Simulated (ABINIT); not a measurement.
**CdS (Greenockite): a self-consistent loop beyond G0W0, cycle by cycle**

Aim: iterate the self-energy on CdS (Greenockite) and follow the gap from cycle to cycle.

Method: PBE and many-body steps on it, plane waves, in ABINIT 10.8.3.

The database entry behind the starting cell differs from later determinations by our own check (about 0.35 % long), so it need not match the best structure at ambient conditions.

### Step 1. Set-up

Symmetry: P6_3mc, No. 186, hexagonal system. The conventional cell has a = 4.150 Å, b = 4.150 Å, c = 6.737 Å, α = 90.00°, β = 90.00°, γ = 120.00°. Cd has 4 S at 2.53 to 2.54 Å nearest. Nearest to S lie 4 Cd at 2.53 to 2.54 Å. Farther neighbours and most contacts between anions are not listed.

As a file:

```cif
data_structure
_symmetry_space_group_name_H-M 'P 1'
_symmetry_Int_Tables_number 1
_cell_length_a 4.1500
_cell_length_b 4.1500
_cell_length_c 6.7370
_cell_angle_alpha 90.000
_cell_angle_beta 90.000
_cell_angle_gamma 120.000
_cell_volume 100.48
loop_
_atom_site_label
_atom_site_type_symbol
_atom_site_fract_x
_atom_site_fract_y
_atom_site_fract_z
_atom_site_occupancy
Cd1 Cd 0.33333 0.66667 0.00000 1
Cd2 Cd 0.66667 0.33333 0.50000 1
S3 S 0.33333 0.66667 0.37500 1
S4 S 0.66667 0.33333 0.87500 1
```

The cell and positions come from the Crystallography Open Database and are kept as given unless a step says otherwise.

### Step 2. Empty states on the mesh, 3×3×2 mesh, 73 bands

This step: ABINIT 10.8.3; DFT, PBE, plane waves, norm-conserving pseudopotentials.

The sums over transitions need many empty states on a uniform mesh; this step solves for them.

File run.abi:

```
acell 3*1.0 Angstrom
rprim 
  4.149999999997 0.000000000001 0.000000000000
  -2.074999999999 3.594005425702 0.000000000000
  0.000000000000 0.000000000000 6.737000000000
ntypat 2
znucl 48 16
natom 4
typat 1 1 2 2
xred 
  0.333333333333 0.666666666667 0.000000000000
  0.666666666667 0.333333333333 0.500000000000
  0.333333333333 0.666666666667 0.375000000000
  0.666666666667 0.333333333333 0.875000000000
pp_dirpath "pseudos"
pseudos "Cd.upf, S.upf"
ecut 47
ngkpt 3 3 2
nshiftk 1
shiftk 0 0 0
kptopt 1
chksymbreak 0
iscf -2
irdden 1
istwfk *1
nband 73
nbdbuf 6
tolwfr 1e-09
nstep 60
prtvol 0
indata_prefix "in"
outdata_prefix "out"
tmpdata_prefix "tmp"
```

Started as:

```bash
$ OMP_NUM_THREADS=1 mpirun -n 4 abinit run.abi > log
```

Numbers of over 12 decimals in the logs are rounded to 6 here.

Output:

```text
.Version 10.8.3 of ABINIT. v10.8.2 released Aug 2026.

 Symmetries : space group P6_3 m c (#186); Bravais hP (primitive hexag.)
[... echo of the input left out ...]
== DATASET  1 ==================================================================
-   mpi_nproc: 4, omp_nthreads: 1 (-1 if OMP is not activated)

--- !DatasetInfo
iteration_state: {dtset: 1, }
dimensions: {natom: 4, nkpt: 6, mband: 73, nsppol: 1, nspinor: 1, nspden: 1, mpw: 10458, }
cutoff_energies: {ecut:  47.0, pawecutdg:  -1.0, }
[...]
1.04942    1.04942    1.05941    1.09057    1.09057    1.12641    1.13986    1.14184
   1.14184    1.16637    1.16637    1.17347    1.23468    1.25347    1.27365    1.27398
   1.30898
 prteigrs : prtvol=0 or 1, do not print more k-points.

== END DATASET(S) ==============================================================
================================================================================

 -outvars: echo values of variables after computation  --------
            nband          73
             nkpt           6
          spgroup         186
 [... the other variables as echoed above ...]

 Calculation completed.
```

Run time: 50 s. Hardware: 4 MPI ranks of Arm Neoverse V1, shared host; peak memory 0.4 GiB; 3.3 min of CPU time.

This step gave:

| Quantity | Value |
| --- | --- |
| gap | 1.196 eV |
| k of the valence top | 0, 0, 0 |
| k of the conduction bottom | 0, 0, 0 |
| least direct gap | 1.196 eV |
| k points computed | 6 |
| lowest point of the top converged band, above the valence top | 27.07 eV |

On this mesh the gap is 1.196 eV.

The density comes from a self-consistent run that is not shown.

### Step 3. Screening, 3×3×2 mesh, 67 bands, screening to 87.1 eV

The RPA dielectric matrix is built and inverted for each q.

This step: RPA screening on PBE, plane waves, norm-conserving pseudopotentials.

run.abi: that of step 2 with these lines changed.

```diff
@@ -22,10 +22,11 @@
 chksymbreak 0
-iscf -2
-irdden 1
 istwfk *1
-nband 73
-nbdbuf 6
-tolwfr 1e-09
-nstep 60
-prtvol 0
+occopt 1
+irdwfk 1
+optdriver 3
+nband 67
+ecuteps 3.2
+inclvkb 2
+awtr 1
+symchi 1
 indata_prefix "in"
```

Output:

```text
.Version 10.8.3 of ABINIT. v10.8.2 released Aug 2026.

 Symmetries : space group P6_3 m c (#186); Bravais hP (primitive hexag.)
[... echo of the input left out ...]
== DATASET  1 ==================================================================
-   mpi_nproc: 4, omp_nthreads: 1 (-1 if OMP is not activated)

--- !DatasetInfo
iteration_state: {dtset: 1, }
dimensions: {natom: 4, nkpt: 6, mband: 67, nsppol: 1, nspinor: 1, nspden: 1, mpw: 10458, }
cutoff_energies: {ecut:  47.0, pawecutdg:  -1.0, }
electrons: {nelect:   5.20000000E+01, charge:   0.00000000E+00, occopt:   1.00000000E+00, tsmear:   1.00000000E-02, }

 SCREENING: Calculation of the susceptibility and dielectric matrices

 Based on a program developped by R.W. Godby, V. Olevano, G. Onida, and L. Reining.
 Incorporated in ABINIT by V. Olevano, G.-M. Rignanese, and M. Torrent.
.Using double precision arithmetic ; gwpc =  8

[... cell and pseudopotentials left out ...]
--------------------------------------------------------------------------------

 ==== K-mesh for the wavefunctions ====
 Number of points in the irreducible wedge :     6
[... list of points left out ...]
 Together with 12 symmetry operations and time-reversal symmetry
 yields    18 points in the full Brillouin Zone.

 ==== Q-mesh for the screening function ====
 Number of points in the irreducible wedge :     6
[... list of points left out ...]
 Together with 12 symmetry operations and time-reversal symmetry
 yields    18 points in the full Brillouin Zone.

 setmesh: FFT mesh size selected  =    27x   27x   50
          total number of points  =        36450

 vcoul_init : cutoff-mode = AUXILIARY_FUNCTION
 q-points for optical limit:   1
     1)      0.000010    0.000020    0.000030

- screening: taking advantage of time-reversal symmetry
- Maximum band index for partially occupied states nbvw = 26
- Remaining bands to be divided among processors   nbcw = 41
- Number of bands treated by each node ~10

 Number of electrons calculated from density =   52.0000; Expected =   52.0000
 average of density, n =  0.076686
 r_s =    1.4602
 omega_plasma =   26.7124 [eV]

 calculating chi0 at frequencies [eV] :
  1    0.000000E+00    0.000000E+00
  2    0.000000E+00    2.671236E+01

--------------------------------------------------------------------------------
  q-point number  1        q = ( 0.000000, 0.000000, 0.000000) [r.l.u.]
--------------------------------------------------------------------------------
[... chi0 elements left out ...]
 For q-point:  0.000010 0.000020 0.000030
  dielectric constant =  13.3772
  dielectric constant without local fields =  14.1725

  Average fulfillment of the sum rule on Im[epsilon] for q-point    1 :     29.14  [%]
[... wings left out ...]
  q-point number  2        q = ( 0.333333, 0.000000, 0.000000) [r.l.u.]
--------------------------------------------------------------------------------
[... chi0 elements left out ...]
  Average fulfillment of the sum rule on Im[epsilon] for q-point    2 :     33.86  [%]

 [... 4 further q-points ...]
```

Wall time 23 s (4 MPI ranks); peak memory 1.1 GiB; 92 s of CPU time.

Numbers from this step:

```yaml
eps_infinity_with_local_fields_on_this_mesh_along_the_program_s_q_direction: 13.38
the_same_without_local_fields: 14.17
plasma_frequency: 26.71 eV
plane_waves_in_the_screening_matrix: 185
```

Local fields lower ε∞ by 6 %. On a Γ-centred mesh this coarse the value itself is usually too large, while a short band sum pulls it down.

### Step 4. G0W0

The self-energy is evaluated for the states that the input lists, and the levels follow from it, in one-shot runs by the linearised quasiparticle equation.

This step: G0W0 on PBE, plane waves, norm-conserving pseudopotentials.

run.abi: that of step 3 with these lines changed.

```diff
@@ -25,8 +25,15 @@
 irdwfk 1
-optdriver 3
+optdriver 4
 nband 67
+gwcalctyp 0
+ecutsigx 47
+symsigma 1
+nkptgw 1
+kptgw 
+  0.0000000000 0.0000000000 0.0000000000
+bdgw 
+  25 28
 ecuteps 3.2
-inclvkb 2
-awtr 1
-symchi 1
+irdscr 1
+ppmodel 1
 indata_prefix "in"
```

Output:

```text
.Version 10.8.3 of ABINIT. v10.8.2 released Aug 2026.

 Symmetries : space group P6_3 m c (#186); Bravais hP (primitive hexag.)
[... echo of the input left out ...]
== DATASET  1 ==================================================================
-   mpi_nproc: 4, omp_nthreads: 1 (-1 if OMP is not activated)

--- !DatasetInfo
iteration_state: {dtset: 1, }
dimensions: {natom: 4, nkpt: 6, mband: 67, nsppol: 1, nspinor: 1, nspden: 1, mpw: 10458, }
cutoff_energies: {ecut:  47.0, pawecutdg:  -1.0, }
electrons: {nelect:   5.20000000E+01, charge:   0.00000000E+00, occopt:   1.00000000E+00, tsmear:   1.00000000E-02, }

 SIGMA: Calculation of the GW corrections

 Based on a program developped by R.W. Godby, V. Olevano, G. Onida, and L. Reining.
 Incorporated in ABINIT by V. Olevano, G.-M. Rignanese, and M. Torrent.
.Using double precision arithmetic ; gwpc =  8

[... cell and pseudopotentials left out ...]
--------------------------------------------------------------------------------

 ==== K-mesh for the wavefunctions ====
 Number of points in the irreducible wedge :     6
[... list of points left out ...]
 Together with 12 symmetry operations and time-reversal symmetry
 yields    18 points in the full Brillouin Zone.

 ==== Q-mesh for screening function ====
 Number of points in the irreducible wedge :     6
[... list of points left out ...]
 Together with 12 symmetry operations and time-reversal symmetry
 yields    18 points in the full Brillouin Zone.

 vcoul_init : cutoff-mode = AUXILIARY_FUNCTION
 q-points for optical limit:   1
     1)      0.000010    0.000020    0.000030
 setmesh: FFT mesh size selected  =    45x   45x   80
          total number of points  =       162000

 Number of electrons calculated from density =   52.0000; Expected =   52.0000
 average of density, n =  0.076686
 r_s =    1.4602
 omega_plasma =   26.7124 [eV]

 === KS Band Gaps ===
  >>>> For spin  1
   Minimum direct gap =   1.1956 [eV], located at k-point      :   0.0000  0.0000  0.0000
   Fundamental gap    =   1.1956 [eV], Top of valence bands at :   0.0000  0.0000  0.0000
                                       Bottom of conduction at :   0.0000  0.0000  0.0000
 SIGMA fundamental parameters:
 PLASMON POLE MODEL  1
 number of plane-waves for SigmaX                10383
 number of plane-waves for SigmaC and W            185
 number of plane-waves for wavefunctions         10383
 number of bands                                    67
 number of independent spin polarizations            1
 number of spinorial components                      1
 number of k-points in IBZ                           6
 number of q-points in IBZ                           6
 number of symmetry operations                      12
 number of k-points in BZ                           18
 number of q-points in BZ                           18
 number of frequencies for dSigma/dE                 9
 frequency step for dSigma/dE [eV]                0.25
 number of omega for Sigma on real axis              0
 max omega for Sigma on real axis  [eV]           0.00
 zcut for avoiding poles [eV]                     0.10

 EPSILON^-1 parameters (SCR file):
 dimension of the eps^-1 matrix on file            185
 dimension of the eps^-1 matrix used               185
 number of plane-waves for wavefunctions         10383
 number of bands                                    67
 number of q-points in IBZ                           6
 number of frequencies                               2
 number of real frequencies                          1
 number of imag frequencies                          1

 matrix elements of self-energy operator (all in [eV])

 Perturbative Calculation

--- !SelfEnergy_ee
iteration_state: {dtset: 1, }
kpoint     : [   0.000,    0.000,    0.000, ]
spin       : 1
KS_gap     :    1.196
QP_gap     :    2.117
Delta_QP_KS:    0.921
data: !SigmaeeData |
     Band     E0 <VxcDFT>   SigX SigC(E0)      Z dSigC/dE  Sig(E)    E-E0       E
       25   4.218 -15.295 -18.267   2.870   0.781  -0.280 -15.375  -0.080   4.139
       26   4.218 -15.295 -18.267   2.870   0.781  -0.280 -15.375  -0.080   4.139
       27   5.414 -10.655  -6.560  -3.059   0.813  -0.230  -9.813   0.842   6.255
       28   7.010 -11.001  -6.530  -3.215   0.814  -0.229  -9.979   1.022   8.032

== END DATASET(S) ==============================================================
================================================================================

 -outvars: echo values of variables after computation  --------
           etotal      0.0000000000E+00
            nband          67
             nkpt           6
          spgroup         186
 [... the other variables as echoed above ...]

 Calculation completed.
```

Run time: 4.8 s. Hardware: 4 MPI ranks; peak memory 0.99 GiB.

Numbers from this step:

```yaml
g0w0_gap_on_the_points_computed: 2.116 eV
starting_gap_on_the_mesh: 1.196 eV
k_of_the_valence_top: 0, 0, 0
k_of_the_conduction_bottom: 0, 0, 0
z_at_the_valence_top: 0.781
z_at_the_conduction_bottom: 0.813
least_direct_g0w0_gap_on_the_computed_points: 2.116 eV
```

The gap on the mesh goes from 1.20 eV to 2.12 eV, a correction of +0.92 eV.

### Step 5. Self-consistent COHSEX, cycle 1

This step: self-consistent COHSEX on PBE, plane waves, norm-conserving pseudopotentials.

run.abi: that of step 4 with these lines changed.

```diff
@@ -27,13 +27,23 @@
 nband 67
-gwcalctyp 0
+gwcalctyp 27
 ecutsigx 47
-symsigma 1
-nkptgw 1
+symsigma 0
+nkptgw 6
 kptgw 
   0.0000000000 0.0000000000 0.0000000000
+  0.3333333333 0.0000000000 0.0000000000
+  0.3333333333 0.3333333333 0.0000000000
+  0.0000000000 0.0000000000 0.5000000000
+  0.3333333333 0.0000000000 0.5000000000
+  0.3333333333 0.3333333333 0.5000000000
 bdgw 
-  25 28
+  11 34
+  11 34
+  11 34
+  11 34
+  11 34
+  11 34
 ecuteps 3.2
 irdscr 1
-ppmodel 1
+rhoqpmix 0.3
 indata_prefix "in"
```

Output:

```text
.Version 10.8.3 of ABINIT. v10.8.2 released Aug 2026.

 Symmetries : space group P6_3 m c (#186); Bravais hP (primitive hexag.)
[... echo of the input left out ...]
== DATASET  1 ==================================================================
-   mpi_nproc: 4, omp_nthreads: 1 (-1 if OMP is not activated)

--- !DatasetInfo
iteration_state: {dtset: 1, }
dimensions: {natom: 4, nkpt: 6, mband: 67, nsppol: 1, nspinor: 1, nspden: 1, mpw: 10458, }
cutoff_energies: {ecut:  47.0, pawecutdg:  -1.0, }
electrons: {nelect:   5.20000000E+01, charge:   0.00000000E+00, occopt:   1.00000000E+00, tsmear:   1.00000000E-02, }

 SIGMA: Calculation of the GW corrections

 Based on a program developped by R.W. Godby, V. Olevano, G. Onida, and L. Reining.
 Incorporated in ABINIT by V. Olevano, G.-M. Rignanese, and M. Torrent.
.Using double precision arithmetic ; gwpc =  8

[... cell and pseudopotentials left out ...]
--------------------------------------------------------------------------------

 ==== K-mesh for the wavefunctions ====
 Number of points in the irreducible wedge :     6
[... list of points left out ...]
 Together with 12 symmetry operations and time-reversal symmetry
 yields    18 points in the full Brillouin Zone.

 ==== Q-mesh for screening function ====
 Number of points in the irreducible wedge :     6
[... list of points left out ...]
 Together with 12 symmetry operations and time-reversal symmetry
 yields    18 points in the full Brillouin Zone.

 vcoul_init : cutoff-mode = AUXILIARY_FUNCTION
 q-points for optical limit:   1
     1)      0.000010    0.000020    0.000030
 setmesh: FFT mesh size selected  =    45x   45x   80
          total number of points  =       162000

 Number of electrons calculated from density =   52.0000; Expected =   52.0000
[...]
KS_gap     :    4.806
QP_gap     :    6.511
Delta_QP_KS:    1.706
data: !SigmaeeData |
     Band     E_DFT   <VxcDFT>   E(N-1)  <Hhartree>   SigX  SigC[E(N-1)]    Z     dSigC/dE  Sig[E(N)]  DeltaE  E(N)_pert E(N)_diago
[...]
--- !SelfEnergy_ee
iteration_state: {dtset: 1, }
kpoint     : [   0.333,    0.333,    0.500, ]
spin       : 1
KS_gap     :    5.489
QP_gap     :    7.363
Delta_QP_KS:    1.874
data: !SigmaeeData |
     Band     E_DFT   <VxcDFT>   E(N-1)  <Hhartree>   SigX  SigC[E(N-1)]    Z     dSigC/dE  Sig[E(N)]  DeltaE  E(N)_pert E(N)_diago
[...]
33    13.496    -9.670    13.496    23.166    -4.840    -5.239     1.000     0.000   -10.079    -0.408    13.087    13.089
       34    13.496    -9.670    13.496    23.166    -4.840    -5.241     1.000     0.000   -10.081    -0.410    13.085    13.094

 New Fermi energy :        1.336086E-01 Ha ,    3.635675E+00 eV

 === QP Band Gaps ===
  >>>> For spin  1
   Minimum direct gap =   2.6755 [eV], located at k-point      :   0.0000  0.0000  0.0000
   Fundamental gap    =   2.6755 [eV], Top of valence bands at :   0.0000  0.0000  0.0000
                                       Bottom of conduction at :   0.0000  0.0000  0.0000

 writing QP data on file : out_QPS

 Convergence of QP corrections
 >>>>> For spin  1 <<<<<
.  kptgw no:  1; Maximum DeltaE = (     NaN     NaN) for band index:  3
.  kptgw no:  2; Maximum DeltaE = (  -1.922   0.000) for band index:  2
.  kptgw no:  3; Maximum DeltaE = (  -1.995   0.000) for band index:  1
.  kptgw no:  4; Maximum DeltaE = (   0.008   0.000) for band index:  4
.  kptgw no:  5; Maximum DeltaE = (  -0.352   0.000) for band index:  4
.  kptgw no:  6; Maximum DeltaE = (  -0.360   0.000) for band index:  3

== END DATASET(S) ==============================================================
================================================================================

 -outvars: echo values of variables after computation  --------
           etotal      0.0000000000E+00
            nband          67
             nkpt           6
          spgroup         186
 [... the other variables as echoed above ...]

 Calculation completed.
```

Wall time 70 s (4 MPI ranks); peak memory 2.5 GiB.

This step gave:

| Item | Value |
| --- | --- |
| quasiparticle gap on the mesh | 2.675 eV |
| gap of the density functional on the mesh | 1.196 eV |
| k of the valence top | 0, 0, 0 |
| k of the conduction bottom | 0, 0, 0 |
| Z at the valence top | 1 |
| Z at the conduction bottom | 1 |
| least direct quasiparticle gap on the computed points | 2.675 eV |

Against G0W0 in ABINIT (3×3×2 mesh, 67 bands, screening to 87.1 eV, Godby-Needs plasmon pole), the gap moves by +0.559 eV.

(Continued in part 2 of 4.)

[Paths, hosts, dates, memory and timing lines, banners, echoed tables and standing remarks are left out of the program output.]

[Logs are printed without paths, hosts, clocks, repeated set-up lines and the standing remarks that a program may print on its own settings, such as how far it seeks lower states.]

[Runs of the session that timed out or met a known fault of the program may be left out.]

[Hosts, paths, dates, database ids (printed as entryN), source tags and the programs' standing remarks are cut or masked in the printed files.]

[G0W0 gaps are taken among the corrected bands and points alone; a level outside them can change the order at an edge.]

[Where the unnamed code stands beside ABINIT at settings called matched, ABINIT's density can come from a denser mesh and the files from another edition; pairs whose starting gaps differed by over 0.03 eV were left out, so agreement reads better than it is.]
